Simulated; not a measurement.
Records of electronic-structure calculations.

### TiTe2 (model cell, started as fluorite): from the cell to its phonons

It takes space group Fm-3m (No. 225, cubic). Conventional cell: a = 6.880 Å, b = 6.880 Å, c = 6.880 Å, α = 90.00°, β = 90.00°, γ = 90.00°. Nearest to Ti lie 8 Te at 2.98 Å. Nearest to Te lie 4 Ti at 2.98 Å. Farther neighbours and most contacts between anions are not listed.

```xyz
3
Lattice="0.0000 3.4400 3.4400 3.4400 0.0000 3.4400 3.4400 3.4400 0.0000" Properties=species:S:1:pos:R:3 pbc="T T T"
Ti    0.0000    0.0000    0.0000
Te    1.7200    1.7200    1.7200
Te    5.1601    5.1601    5.1601
```

| Quantity | Value |
| --- | --- |
| method | DFT r2SCAN, scalar-relativistic, plane waves, PAW |
| program | unnamed code |
| settings of one run | cutoff 500 eV, 12×12×12 k-mesh, Methfessel-Paxton occupations, smearing width 0.15 eV |
| cost | 4 runs, 8 min in all on 4 threads of Arm Neoverse N1, shared host (the runs of this entry) |
| notes | The structure was built from a prototype and need not be the compound’s stable phase. With no gap, or one that is small against the smearing, the frequencies hang on the k mesh and the smearing, most of all near Kohn anomalies. A semilocal functional can close a gap that the real compound would have, so the metallic treatment may be an artefact of the level. Spin-orbit coupling is left out, which can matter for the heavy elements here. The starting cell was built on a prototype and not taken from a measurement, so the phase need not exist. These are harmonic frequencies at zero temperature: anharmonic shifts, linewidths and thermal expansion are left out. |
| space group after relaxation (within 0.01 Å) | Fm-3m |
| volume per atom | 27.1 Å³ |
| electronic character | no gap on this mesh |
| highest optical mode at the zone centre (no LO-TO term) | 143 cm⁻¹ |
| lowest optical zone-centre mode | 109 cm⁻¹ |
| imaginary modes at Γ (the only wavevector solved) | none |

The structure is stable against zone-centre distortions, since no mode there is imaginary; other wavevectors were not solved, so zone-boundary instabilities are untested. The optical modes at Γ span 109 to 143 cm⁻¹.

[Logs are printed without paths, hosts, clocks, repeated set-up lines and the standing remarks that a program may print on its own settings, such as how far it seeks lower states.]

[Hosts, paths, dates, database ids (printed as entryN), source tags and the programs' standing remarks are cut or masked in the printed files.]
